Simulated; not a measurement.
# Calculated records

```json
{"subject": "AlC, from a guessed structure to a relaxed one", "lattice_ang": [[0.0, 2.328, 2.328], [2.328, 0.0, 2.328], [2.328, 2.328, -0.0]], "atoms": [["Al", 0.0, 1.0, 1.0], ["C", 0.75, 0.75, 0.75]], "method": "DFT, PBE, plane-wave PAW, files of the set soft_1, scalar-relativistic, no spin, cell and ions relaxed at zero pressure; PAW set soft_1 (and 1 further level or step)", "program": "unnamed code", "settings_of_one_run": "cutoff 420 eV, 10×10×10 k-mesh, Fermi-Dirac occupations, smearing width 0.05 eV, PAW set soft 1", "cost": "2 runs, 3.5 s in all on 4 threads of Arm Neoverse V1, shared host (the runs of this entry)", "notes": "Bands cross the Fermi level, so it is a metal or semimetal at this level. The electron count is odd, which forces that without spin polarisation or a larger cell.", "results": {"space_group_relaxed": "F-43m", "conventional_cell": "a = 4.656, b = 4.656, c = 4.656 Å; α = 90.0°, β = 90.0°, γ = 90.0°", "volume_per_atom": "12.62 Å³ (guess 11.24)"}}
```

[Logs are printed without paths, hosts, clocks, repeated set-up lines and the standing remarks that a program may print on its own settings, such as how far it seeks lower states.]

[Hosts, paths, dates, database ids (printed as entryN), source tags and the programs' standing remarks are cut or masked in the printed files.]
